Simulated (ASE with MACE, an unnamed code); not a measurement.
# Al in place of Cu at several sites of Σ13 (320)[001] symmetric tilt boundary in Cu with 13 % Al, 5 of 10 solute atoms at the boundaries (76 atoms): runs compared

Aim: make Al in place of Cu at several sites of Σ13 (320)[001] symmetric tilt boundary in Cu with 13 % Al, 5 of 10 solute atoms at the boundaries (76 atoms), relax each, and compare their energies.

Computed with the unnamed code: Kohn-Sham DFT, PBE, PAW (set soft_2), plane waves.

## Step 1: The cell as built

The cell holds 76 atoms: 66 Cu and 10 Al. Its edges and angles: a = 7.370 Å, b = 6.894 Å, c = 19.810 Å, α = 90.0°, β = 90.0°, γ = 74.5°. It derives from Cu and Al. Two grains of Cu, mirror images, two boundaries a cell, the joint chosen and relaxed with the MACE-MP-0b2 potential; the cell scaled by Vegard's rule for 10 Al among 76 atoms, 5 of them put at random on the 25 sites nearest the other grain and the rest on the 25 sites farthest from it; atoms relaxed with that potential at fixed cell. Lattice constants are starting values near those of PBE. Regions: lower grain, 42 atoms (34 Cu and 8 Al); upper grain, 34 atoms (32 Cu and 2 Al).

## Step 2: The reference run

The reference is a single point at the end of the relaxation.

Every defect cell starts from the geometry of this run and is relaxed in the fixed cell.

Its input, with most atom lines left out:

```yaml
crystal:
  lattice:
    - [7.36996, 0.0, 0.0]
    - [1.84249, 6.64319, 0.0]
    - [0.0, 0.0, 19.8096]
  atoms:
    - { symbol: Cu, position: [0.18734, 0.26348, 0.99874] }
    - { symbol: Cu, position: [0.29519, 0.84234, 0.99833] }
    - { symbol: Cu, position: [0.37461, 0.47463, 0.05776] }
    - { symbol: Cu, position: [0.47593, 0.08426, 0.06434] }
    - { symbol: Cu, position: [0.07385, 0.71207, 0.0878] }
    - { symbol: Cu, position: [0.16562, 0.31909, 0.12497] }
    - { symbol: Cu, position: [0.26298, 0.93069, 0.1389] }
    [... atom lines 8 to 76 left out ...]
kpoints:
  mp_grid: { grid: [2, 2, 1] }
hamiltonian:
  xc: pbe
scf:
  occupations: { method: fermi_dirac, width: 0.1 }
output:
  forces: true
  stress: true
  populations: true
  dos:
    method: { smearing: { sigma: 0.08 } }
    de: 0.1
    projected:
      site_lists:
        Al: [Al]
        Cu: [Cu]
        lower_grain: [0, 1, 2, 3, 4, 5, 6, 7, 8, 9, 10, 11, 12, 13, 14, 15, 16, 17, 18, 19, 20, 38, 39, 40, 41, 42, 43, 44, 45, 46, 47, 48, 49, 50, 51, 52, 53, 54, 55, 56, 57, 58]
        upper_grain: [21, 22, 23, 24, 25, 26, 27, 28, 29, 30, 31, 32, 33, 34, 35, 36, 37, 59, 60, 61, 62, 63, 64, 65, 66, 67, 68, 69, 70, 71, 72, 73, 74, 75]
  eigenvalues: true
  write_density: true
  write_potential: true
  volumetric_format: npy
```

- free energy per atom: -5824.1880 eV/atom
- r.m.s. force component: 0.00386 eV/Å
- pressure: -1.767 GPa

35 levels are partly filled, by over 2 % (on the run's k-points), as in a metal.

## Step 3: The runs

Each row is one run, on 1 × NVIDIA H100 80GB HBM3 with 5 threads of AMD EPYC 7R13 (Zen 3), shared host. The free energy is the program's total, comparable only between runs with the same functional, potentials and atoms.

| run | atoms | outcome | ionic steps, all passes | free energy (eV) | time | host memory (GiB) | planned on the GPU (GiB) |
| --- | --- | --- | --- | --- | --- | --- | --- |
| Single point at the start | 76 | converged | - | -442638.184 | 3 s | 1.3 | 17 |
| Relaxation | 76 | converged | 5 | -442638.285 | 7.9 s | 1.4 | 17 |
| Single point at the relaxed geometry | 76 | converged | - | -442638.285 | 4.6 s | 2.1 | 19 |
| Al on a site of Cu, site Cu60 | 76 | converged | 5 | -436551.086 | 9.2 s | 1.6 | 19 |
| Al on a site of Cu, site Cu50 | 76 | converged | 5 | -436550.668 | 9.2 s | 1.6 | 19 |
| Al on a site of Cu, site Cu43 | 76 | converged | 4 | -436551.206 | 7.3 s | 1.6 | 19 |
| Al on a site of Cu, site Cu42 | 76 | converged | 4 | -436550.877 | 8.4 s | 1.6 | 19 |
| Al on a site of Cu, site Cu53 | 76 | converged | 5 | -436550.819 | 9 s | 1.6 | 19 |
| Al on a site of Cu, site Cu63 | 76 | converged | 4 | -436551.019 | 7.5 s | 1.6 | 19 |
| Al on a site of Cu, site Cu68 | 76 | converged | 3 | -436551.222 | 5.9 s | 1.6 | 19 |
| Al on a site of Cu, site Cu62 | 76 | converged | 3 | -436551.344 | 6.1 s | 1.6 | 19 |
| Al on a site of Cu, site Cu44 | 76 | converged | 4 | -436550.753 | 7.4 s | 1.6 | 19 |

Local excerpt of 12 atoms (numbers count through the whole input) about site Cu62, the cheapest one, after relaxation; x, y, z are measured from there.

| atom | x | y | z | distance (Å) | bonds |
| --- | --- | --- | --- | --- | --- |
| Al62 | 0.01 | 0.01 | 0.05 | 0.05 | 11 |
| Cu22 | -1.90 | -1.51 | 0.59 | 2.50 | 10 |
| Cu60 | 1.86 | -1.55 | 0.61 | 2.50 | 10 |
| Cu26 | -1.83 | 1.44 | -1.05 | 2.55 | 12 |
| Cu64 | 1.82 | 1.48 | -1.03 | 2.56 | 12 |
| Cu23 | -0.03 | 2.53 | 0.49 | 2.58 | 12 |
| Cu63 | -0.01 | -2.60 | -0.70 | 2.69 | 12 |
| Cu67 | 0.00 | 0.47 | -2.66 | 2.71 | 12 |
| Cu65 | 1.84 | -1.02 | -1.75 | 2.73 | 12 |
| Cu40 | 1.84 | 1.02 | 1.75 | 2.74 | 13 |
| Cu2 | -1.84 | 1.01 | 1.79 | 2.76 | 13 |
| Cu27 | -1.85 | -1.05 | -1.77 | 2.76 | 12 |

The column of bonds counts only the pairs Cu-Cu within 3.12 Å, Cu-Al within 3.12 Å, Al-Al within 3.12 Å; other neighbours, such as metal atoms beside each other in a compound, aren't counted, and periodic images can show an atom twice.

## Step 4: The sites compared

All these cells hold the same atoms, so their energies can be compared with no chemical potential.

| site | neighbours | mean distance (Å) | atoms within 6 Å | region | distance to the other part (Å; 6 means 6 or more) | energy over the best site (eV) | before relaxation (eV) | gain on relaxing (eV) |
| --- | --- | --- | --- | --- | --- | --- | --- | --- |
| Cu62 | Cu11 | 2.63 | 76 | upper grain | 2.7 | 0.00 | 0.00 | 0.02 |
| Cu68 | Cu12 | 2.58 | 71 | upper grain | 5.0 | 0.12 | 0.12 | 0.02 |
| Cu43 | Al2Cu9 | 2.64 | 76 | lower grain | 3.5 | 0.14 | 0.27 | 0.15 |
| Cu60 | Al2Cu8 | 2.53 | 69 | upper grain | 2.4 | 0.26 | 0.45 | 0.21 |
| Cu63 | Al2Cu10 | 2.59 | 70 | upper grain | 2.5 | 0.32 | 0.43 | 0.12 |
| Cu42 | Al3Cu9 | 2.63 | 73 | lower grain | 2.6 | 0.47 | 0.65 | 0.20 |
| Cu53 | Al4Cu8 | 2.65 | 77 | lower grain | 4.7 | 0.53 | 0.76 | 0.25 |
| Cu44 | Al3Cu9 | 2.59 | 70 | lower grain | 4.2 | 0.59 | 0.77 | 0.20 |
| Cu50 | Al5Cu7 | 2.64 | 75 | lower grain | 6.0 | 0.68 | 0.88 | 0.22 |

Neighbours are those of the relaxed host within 3.12 Å (Cu-Cu), 3.12 Å (Cu-Al); other pairs aren't counted.

## Step 5: What came out

The cheapest site is Cu62 (11 neighbours, Cu11, in the upper grain); the dearest, Cu50 (12 neighbours, Al5Cu7, in the lower grain), costs 0.68 eV more. Over 9 sites the energy shows no clear trend with the distance to the other part. Sites with the same first shell differ by up to 0.12 eV, from their geometry, farther neighbours or both. Relaxation gains 0.017 to 0.25 eV and leaves the best site the same.

Caveats: Defects are neutral and interact with their images. Only 9 of the 66 Cu sites were tried; unless symmetry makes the others alike to these, a cheaper one may exist. The stress is far from hydrostatic: its diagonal is -1.7, -4.1, 0.5 GPa, compression counted positive. The host structure and its lattice constant were typed by rule, without a check against the phase diagram. The pressure of -1.8 GPa says that the cell would shrink at this level of theory.

The DFT runs together took 86 s of wall time.

[Logs are printed without paths, hosts, clocks, repeated set-up lines and the standing remarks that a program may print on its own settings, such as how far it seeks lower states.]

[Hosts, paths, dates, database ids (printed as entryN), source tags and the programs' standing remarks are cut or masked in the printed files.]
